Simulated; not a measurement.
Consider AlGaP2 (zincblende [001] superlattice) (P-4m2).

The structure was built from a prototype and need not be the compound's stable phase.

```cif
data_structure
_symmetry_space_group_name_H-M 'P 1'
_symmetry_Int_Tables_number 1
_cell_length_a 3.8307
_cell_length_b 3.8307
_cell_length_c 10.8117
_cell_angle_alpha 90.000
_cell_angle_beta 90.000
_cell_angle_gamma 90.000
_cell_volume 158.65
loop_
_atom_site_label
_atom_site_type_symbol
_atom_site_fract_x
_atom_site_fract_y
_atom_site_fract_z
_atom_site_occupancy
Ga1 Ga 0.00000 0.00000 0.06342 1
P2 P 0.50000 0.00000 0.18748 1
Ga3 Ga 0.50000 0.50000 0.31154 1
P4 P 0.00000 0.50000 0.43609 1
Al5 Al 0.00000 0.00000 0.56159 1
P6 P 0.50000 0.00000 0.68748 1
Al7 Al 0.50000 0.50000 0.81337 1
P8 P 0.00000 0.50000 0.93888 1
```

The structure was relaxed with LDA. The runs that relaxed it are not among those shown. PAW set soft_2, made with PBE.

Gaps computed with an electronic-structure code without a self-energy: LDA 1.37 eV.

Estimate the G0W0@LDA gap with 4×4×2 mesh, 473 empty bands, screening to 120 eV, default PAW files.

About 2.04 eV: on its mesh the run moves the gap from 1.36 eV by +0.68 eV. Bands and cutoff are finite, so the gap is not at the basis limit. The miss can reach some tenths of an eV and take either sign; the mesh is an error of its own. The 4×4×2 mesh is coarse for this cell (its supercell is 15 Å along the shortest edge). The RPA ε∞ on it, from the LDA start, is 9.96 and 11.90; such meshes misread the long-range screening, most where the gap is narrow. The many-body steps are scalar-relativistic: spin-orbit coupling is not in them.

Run times and hardware (LDA, AlGaP2, 8 atoms, cutoff 420 eV), all on 1 × NVIDIA H100 80GB HBM3 (shared by up to 6 runs) with 3 threads of AMD EPYC 7R13 (Zen 3), shared host:

| run | k-mesh | empty bands | screening cutoff | frequencies | wall time |
| --- | --- | --- | --- | --- | --- |
| SCF and bands | 6×6×2 | – | – | – | 7.8 s |
| G0W0 | 4×4×2 | 473 | 120 eV | contour deformation | 28 s |

[Paths, hosts, dates, memory and timing lines, banners, echoed tables and standing remarks are left out of the program output.]

[Logs are printed without paths, hosts, clocks, repeated set-up lines and the standing remarks that a program may print on its own settings, such as how far it seeks lower states.]

[Runs of the session that timed out or met a known fault of the program may be left out.]

[Cells called generated may have been cut or substituted from an entry of the Crystallography Open Database or the Materials Project.]

[Hosts, paths, dates, database ids (printed as entryN), source tags and the programs' standing remarks are cut or masked in the printed files.]
